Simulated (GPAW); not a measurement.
## NbGe2N4 monolayer: dipole along the normal against field, fitted and tested on a withheld row

System: NbGe2N4 monolayer, 4 N, 2 Ge and 1 Nb in the cell. Cell as run: a = 3.043, b = 3.043, c = 25.515 Å, angles 90.0, 90.0, 120.0°, 7 atoms. From the study “Screening of a field by NbGe2N4 monolayer”.

Method: GPAW, PAW setups; layer in a repeated cell with vacuum, relaxation of atoms and in-plane cell; induced dipole against applied field (GPAW 26.7.0). Settings shared by all rows: cutoff 500 eV. One magnetic start was tried; another order may lie lower. The layer's cell and atoms come from the relaxation; spin-orbit coupling and temperature are left out.

Results; the value marked ? is withheld:

```csv
field (V/Å),dipole along the normal (e·Å)
-0.2,-0.0751
-0.1,-0.0376
-0.05,?
0,0.0025
0.05,0.0188
0.1,0.0375
0.2,0.0751
0.3,0.1127
```

**Question.** Choose a law, fit it, and give the withheld dipole along the normal (field = -0.05 V/Å).

**Law.** In a weak field the induced dipole is proportional to the field, so the points should lie on a straight line whose intercept is the permanent dipole. In symbols, p = c0 + c1 F, with dipole along the normal in e·Å.

**Fit.** Least squares on 7 rows: the means are 0.05 for F and 0.0191286 for the value; the sums about the means are Sxx = 0.175 and Sxy = 0.065605. So c1 = Sxy/Sxx = 0.374886 and c0 = 0.0191286 − c1 × 0.05 = 3.8429e-4.

```csv
field (V/Å),computed,fit,computed − fit
-0.2,-0.0751,-0.07459,-0.00051
-0.1,-0.0376,-0.03710,-0.00050
0,0.0025,0.00038,0.00212
0.05,0.0188,0.01913,-0.00033
0.1,0.0375,0.03787,-0.00037
0.2,0.0751,0.07536,-0.00026
0.3,0.1127,0.11285,-0.00015
```

The slope, 0.375 e Å²/V, is the response of the cell; times 14.40 eV Å it is a polarisability volume α of 5.4 Å³. Over the cell's area of 8.02 Å², 4πα/A = 8.46 Å, which in a slab model is d (1 − 1/ε).

**Prediction.** At field = -0.05 V/Å the law predicts -0.01836 e·Å. The computed value is -0.0188 e·Å, 0.00044 below the prediction. The row lies between fitted rows, so this is an interpolation. The miss is smaller than the rms residual of the fit, 0.00087.

Measured cost of this study's runs, whether or not they are used above (GPAW, whole script, PBE, spin-polarised, NbGe2N4, 7 atoms, k-mesh 12×12, cutoff 500 eV): 8 runs, 2.3 to 9.3 min each, on 1 thread of Arm Neoverse V2, shared host.

[Logs are printed without paths, hosts, clocks, repeated set-up lines and the standing remarks that a program may print on its own settings, such as how far it seeks lower states.]

[Hosts, paths, dates, database ids (printed as entryN), source tags and the programs' standing remarks are cut or masked in the printed files.]
